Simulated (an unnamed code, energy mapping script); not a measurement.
# CrBr2 in a distorted CdI2 structure: exchange couplings from total energies, part 3 of 3

Wanted: the magnetic order of CrBr2 in a distorted CdI2 structure, its couplings and an estimate of its ordering temperature, by PBE+U (4.55 eV).

PBE with U = 4.55 eV on Cr d, ortho-atomic projectors; plane waves, U on orthogonalised atomic orbitals unless named otherwise, collinear spin, no spin–orbit coupling.

So far. Step 9 (Order 6: compensated +−, cell C of 6 atoms): The run ends antiferromagnetic, 7.10 meV a magnetic atom below the parallel order of its cell. Step 10 (Order 7: parallel, cell D of 6 atoms): The run ends ferromagnetic. For each magnetic atom its energy differs from the parallel run of the first cell by 0.01 meV, an error that one common reference would have brought in.

## Step 11: Run 8 (compensated +−; cell D, 6 atoms)

This order reverses 0 of the 4 neighbours at 3.81 Å, 0 of the 2 neighbours at 3.98 Å and 2 of the 2 neighbours at 6.16 Å, counted for an average magnetic atom.

File input.yaml:

```yaml
crystal:
  lattice:
    - [3.80759586, -0.100960435, 0.05348657]
    - [1.816313193, 3.347982322, 0.05348657]
    - [0.176505476, 0.101907256, 12.31067544]
  atoms:
    - { symbol: Cr, position: [0.0, 0.0, 0.0], spin: 3.0 }
    - { symbol: Cr, position: [0.0, 0.0, 0.5], spin: -3.0 }
    - { symbol: Br, position: [0.675662671, 0.675662671, 0.122745924] }
    - { symbol: Br, position: [0.675662671, 0.675662671, 0.622745924] }
    - { symbol: Br, position: [0.324337329, 0.324337329, 0.377254076] }
    - { symbol: Br, position: [0.324337329, 0.324337329, 0.877254076] }
magnetization:
  spin_polarized: true
kpoints:
  mp_grid: { grid: [8, 8, 2] }
hamiltonian:
  xc: pbe
  hubbard:
    sites:
      - { species: Cr, l: d, u_eff: 4.55 }
      - { site: 0, l: d, u_eff: 4.55, starting_ns: [{ spin: up, occupation_matrix: cr1_major }, { spin: down, occupation_matrix: cr1_minor }] }
      - { site: 1, l: d, u_eff: 4.55, starting_ns: [{ spin: up, occupation_matrix: cr1_minor }, { spin: down, occupation_matrix: cr1_major }] }
    projectors: ortho-atomic
    occupation_matrices:
      cr1_major:
        matrix:
          - [0.994, -0.01, -0.006, -0.004, -0.007]
          - [-0.01, 0.651, -0.197, -0.138, -0.24]
          - [-0.006, -0.197, 0.879, -0.081, -0.138]
          - [-0.004, -0.138, -0.081, 0.939, -0.096]
          - [-0.007, -0.24, -0.138, -0.096, 0.828]
      cr1_minor:
        matrix:
          - [0.026, 0.005, 0.003, -0.001, -0.002]
          - [0.005, 0.092, 0.018, 0.014, 0.049]
          - [0.003, 0.018, 0.071, 0.033, 0.014]
          - [-0.001, 0.014, 0.033, 0.054, 0.006]
          - [-0.002, 0.049, 0.014, 0.006, 0.061]
scf:
  occupations: { method: fermi_dirac, width: 0.03 }
output:
  eigenvalues: true
```

Launch:

```sh
$ dft run input.yaml --threads 4 --pin off --max-ram 8192MiB --backend cpu --events-out ev --progress --plain --runs-dir out
```

Numbers of over 12 decimals in the logs are rounded to 6 here.

Log:

```text
[...]
Crystal: 6 atoms, lattice volume = 159.148 Å³
Basis set: ecut = 420 eV, 3145 PW (Γ)
Bands: 38, of which v1, the nominal top of the filled ones, is band 28 counted from 1 (27 counted from 0)
Symmetry: 2 space group operations
k-points: 68 of 128
[...]
Starting moments: Σ|m| = 6 μB on 2 of 6 sites
[...]
k-point 0 ↑: bands = [... 24 lower, 3.5660, 3.6949, 3.8959, 4.9662, 6.6622, 8.4931, 9.0502, 9.3688, ... 6 higher]
  k-point 1 ↑: bands = [... 24 lower, 3.5888, 3.6185, 3.6422, 4.9682, 6.6681, 8.8516, 9.0123, 9.3535, ... 6 higher]
  k-point 2 ↑: bands = [... 24 lower, 3.5186, 3.6400, 3.7991, 4.7013, 6.6065, 8.9386, 9.1996, 9.3464, ... 6 higher]
  k-point 67 ↓: bands = [... 24 lower, 2.8944, 2.9140, 3.0623, 4.8117, 6.6995, 9.0868, 9.4475, 9.4557, ... 6 higher]
Occupation matrices written to <dir>
[key lines of the parts left out:]
SCF converged after 14 iterations
Magnetization: 0.0000 μB (28.0000 up, 28.0000 down)
Free energy (F): -17889.091757 eV
Fermi energy:    5.636276 eV
```

Elapsed: 19 s, on 4 threads of Arm Neoverse V1, shared host; peak memory 0.9 GiB.

The run ends antiferromagnetic, 0.62 meV a magnetic atom above the parallel order of its cell.

## Step 12: Order 9: parallel, cell E of 6 atoms

The parallel order again, as the reference for this cell.

This run holds the same structure in another cell (b 3.809 → 6.799 Å, c 12.312 → 7.148 Å, α 88.4 → 116.6°, β 88.4 → 102.6°, γ 63.0 → 93.0°).

File input.yaml:

```yaml
crystal:
  lattice:
    - [3.80759586, -0.100960435, 0.05348657]
    - [-0.174969474, 6.796925079, 0.05348657]
    - [-1.728060455, -3.297028694, 6.10185115]
  atoms:
    - { symbol: Cr, position: [0.0, 0.0, 0.0], spin: 3.0 }
    - { symbol: Cr, position: [0.5, 0.5, 0.0], spin: 3.0 }
    - { symbol: Br, position: [0.13623993, 0.46057726, 0.245491848] }
    - { symbol: Br, position: [0.63623993, 0.96057726, 0.245491848] }
    - { symbol: Br, position: [0.86376007, 0.53942274, 0.754508152] }
    - { symbol: Br, position: [0.36376007, 0.03942274, 0.754508152] }
magnetization:
  spin_polarized: true
kpoints:
  mp_grid: { grid: [7, 5, 4] }
hamiltonian:
  xc: pbe
  hubbard:
    sites:
      - { species: Cr, l: d, u_eff: 4.55 }
      - { site: 0, l: d, u_eff: 4.55, starting_ns: [{ spin: up, occupation_matrix: cr1_major }, { spin: down, occupation_matrix: cr1_minor }] }
      - { site: 1, l: d, u_eff: 4.55, starting_ns: [{ spin: up, occupation_matrix: cr1_major }, { spin: down, occupation_matrix: cr1_minor }] }
    projectors: ortho-atomic
    occupation_matrices:
      cr1_major:
        matrix:
          - [0.994, -0.01, -0.006, -0.004, -0.007]
          - [-0.01, 0.651, -0.197, -0.138, -0.24]
          - [-0.006, -0.197, 0.879, -0.081, -0.138]
          - [-0.004, -0.138, -0.081, 0.939, -0.096]
          - [-0.007, -0.24, -0.138, -0.096, 0.828]
      cr1_minor:
        matrix:
          - [0.026, 0.005, 0.003, -0.001, -0.002]
          - [0.005, 0.092, 0.018, 0.014, 0.049]
          - [0.003, 0.018, 0.071, 0.033, 0.014]
          - [-0.001, 0.014, 0.033, 0.054, 0.006]
          - [-0.002, 0.049, 0.014, 0.006, 0.061]
scf:
  occupations: { method: fermi_dirac, width: 0.03 }
output:
  eigenvalues: true
```

Log:

```text
[...]
Crystal: 6 atoms, lattice volume = 159.148 Å³
Basis set: ecut = 420 eV, 3135 PW (Γ)
Bands: 38, of which v1, the nominal top of the filled ones, is band 28 counted from 1 (27 counted from 0)
Symmetry: 4 space group operations
[...]
k-points: 71 of 140
[...]
Starting moments: Σ|m| = 6 μB on 2 of 6 sites
[...]
k-point 0 ↑: bands = [... 24 lower, 2.8826, 2.8973, 3.0833, 3.5793, 3.7019, 3.9095, 4.7406, 4.8925, ... 6 higher]
  k-point 1 ↑: bands = [... 24 lower, 2.8245, 2.8296, 2.8926, 3.3095, 3.5897, 3.6342, 4.7696, 4.9689, ... 6 higher]
  k-point 2 ↑: bands = [... 24 lower, 2.4473, 2.6646, 2.8520, 3.0146, 3.5119, 3.5726, 4.7453, 5.0391, ... 6 higher]
  k-point 70 ↓: bands = [... 24 lower, 9.1760, 9.2016, 9.3125, 9.6709, 9.9669, 10.0599, 10.1287, 10.2446, ... 6 higher]
Occupation matrices written to <dir>
[key lines of the parts left out:]
SCF converged after 14 iterations
Magnetization: 8.0000 μB (32.0000 up, 24.0000 down)
Free energy (F): -17889.092956 eV
Fermi energy:    5.604455 eV
```

Run time: 33 s. Hardware: 4 threads; peak memory 0.99 GiB.

The run ends ferromagnetic. For each magnetic atom its energy differs from the parallel run of the first cell by 0.03 meV, an error that one common reference would have brought in.

## Step 13: Compensated +− start in cell E (6 atoms)

This order reverses 2 of the 4 neighbours at 3.81 Å, 2 of the 2 neighbours at 3.98 Å and 2 of the 2 neighbours at 6.16 Å, counted for an average magnetic atom.

Edit input.yaml of step 12 so:

```diff
@@ -7,3 +7,3 @@
     - { symbol: Cr, position: [0.0, 0.0, 0.0], spin: 3.0 }
-    - { symbol: Cr, position: [0.5, 0.5, 0.0], spin: 3.0 }
+    - { symbol: Cr, position: [0.5, 0.5, 0.0], spin: -3.0 }
     - { symbol: Br, position: [0.13623993, 0.46057726, 0.245491848] }
@@ -22,3 +22,3 @@
       - { site: 0, l: d, u_eff: 4.55, starting_ns: [{ spin: up, occupation_matrix: cr1_major }, { spin: down, occupation_matrix: cr1_minor }] }
-      - { site: 1, l: d, u_eff: 4.55, starting_ns: [{ spin: up, occupation_matrix: cr1_major }, { spin: down, occupation_matrix: cr1_minor }] }
+      - { site: 1, l: d, u_eff: 4.55, starting_ns: [{ spin: up, occupation_matrix: cr1_minor }, { spin: down, occupation_matrix: cr1_major }] }
     projectors: ortho-atomic
```

Log:

```text
[...]
Crystal: 6 atoms, lattice volume = 159.148 Å³
Basis set: ecut = 420 eV, 3135 PW (Γ)
Bands: 38, of which v1, the nominal top of the filled ones, is band 28 counted from 1 (27 counted from 0)
Symmetry: 2 space group operations
[...]
k-points: 71 of 140
[...]
Starting moments: Σ|m| = 6 μB on 2 of 6 sites
[...]
k-point 0 ↑: bands = [... 24 lower, 3.5660, 3.6977, 3.8984, 4.7137, 6.5922, 8.4203, 9.1378, 9.1871, ... 6 higher]
  k-point 1 ↑: bands = [... 24 lower, 3.3455, 3.5856, 3.6337, 4.7770, 6.6431, 8.8925, 9.1506, 9.2235, ... 6 higher]
  k-point 2 ↑: bands = [... 24 lower, 3.2390, 3.5019, 3.5680, 4.8147, 6.6922, 9.0576, 9.1542, 9.4737, ... 6 higher]
  k-point 70 ↓: bands = [... 24 lower, 2.7399, 3.1140, 3.3672, 4.6267, 6.6760, 9.2056, 9.4774, 9.9253, ... 6 higher]
Occupation matrices written to <dir>
[key lines of the parts left out:]
SCF converged after 15 iterations
Magnetization: 0.0000 μB (28.0000 up, 28.0000 down)
Free energy (F): -17889.083484 eV
Fermi energy:    5.529840 eV
```

Run time: 33 s. Hardware: 4 threads; peak memory 1 GiB; 2.1 min of CPU time.

The run ends antiferromagnetic, 4.74 meV a magnetic atom above the parallel order of its cell.

## Step 14: From energies to couplings

Each energy difference is a sum of couplings weighted by the pairs that the order reverses. A few near shells are fitted to the differences by least squares. Energies are those extrapolated to zero occupation width, not the free energies F.

Energies from the parallel order of the same cell:

```tsv
order	atoms	energy (meV a magnetic atom)	moments (μB)	moments kept as typed	opposed neighbours at 3.81, 3.98, 6.16 Å
parallel in cell A	6	0.00	3.61	yes	0, 0, 0
compensated +− in cell A	6	-6.20	3.60	yes	4, 0, 0
parallel in cell B	6	0.00	3.61	yes	0, 0, 0
compensated +− in cell B	6	4.60	3.60	yes	2, 2, 0
parallel in cell C	6	0.00	3.61	yes	0, 0, 0
compensated +− in cell C	6	-7.10	3.60	yes	4, 0, 2
parallel in cell D	6	0.00	3.61	yes	0, 0, 0
compensated +− in cell D	6	0.62	3.61	yes	0, 0, 2
parallel in cell E	6	0.00	3.61	yes	0, 0, 0
compensated +− in cell E	6	4.74	3.60	yes	2, 2, 2
```

Couplings from the energies, with E = −Σ J e·e over ordered pairs:

```tsv
pair	distance (Å)	neighbours	J (meV)
Cr–Cr	3.81	4	-0.873
Cr–Cr	3.98	2	1.96
Cr–Cr	6.16	2	-0.0159
Cr–Cr	7.15	4	0.0915
```

These orders cannot tell some unfitted shells from fitted ones: the value at 3.81 Å holds J(3.81) + J(6.80), the value at 3.98 Å holds J(3.98) + J(6.49) and the value at 7.15 Å holds J(7.15) + J(9.24); other unfitted shells add to the values wholly or in part. No temperature is drawn.

Adding the shell at 7.33 Å gives -0.87, 2.0, -8.2e-5, 0.11 and -0.017 meV, an exact solve that tests nothing.

## Step 15: Results

```yaml
lowest_order_tried: compensated +− in cell C
largest_fitted_value_a_combination_of_shells_cr_cr_at_3p98_a: 1.96 meV
```

What this shows: Of the orders tried, CrBr2 in a distorted CdI2 structure prefers the order “compensated +− in cell C” under PBE+U (4.55 eV), with 4 of 4 neighbours at 3.81 Å, 0 of 2 neighbours at 3.98 Å and 2 of 2 neighbours at 6.16 Å opposed. The largest fitted value is 2.0 meV, at 3.98 Å. It is a combination of shells that these orders cannot split, so neither its size nor its sign can be laid on that pair alone. The orders also reverse pairs at 6.49, 6.80 and 7.33 Å, which are not fitted, so the fitted values hold their part too. No fitted order reverses the pairs at 7.62 and 7.97 Å, so their coupling is unknown and is set to zero in the model. With 5 differences for 4 couplings the fit misses by 0.10 meV at most, a small part of the spread. In the fitted orders moments change by up to 0.38 % against the parallel run of the same cell, so their size stays put. With a near shell that the orders cannot separate, no temperature is given. The program narrowed the symmetry for the carried occupation matrices. Where that marks an ordered orbital filling, bonds of one length need not share one coupling; each fitted J is a mean over the bonds that the orders reverse. The cell was built from a prototype and relaxed; a distortion that needs a larger cell, or another structure that the compound may prefer, is not captured.

[Logs and program files are shortened in this print: banners, set-up blocks, solver, clock and traceback lines can be left out without a mark of their own.]

[Logs are printed without paths, hosts, clocks, repeated set-up lines and the standing remarks that a program may print on its own settings, such as how far it seeks lower states.]

[Hosts, paths, dates, database ids (printed as entryN), source tags and the programs' standing remarks are cut or masked in the printed files.]

[Where a cell is said to come from a database of computed structures, the database is the Materials Project.]
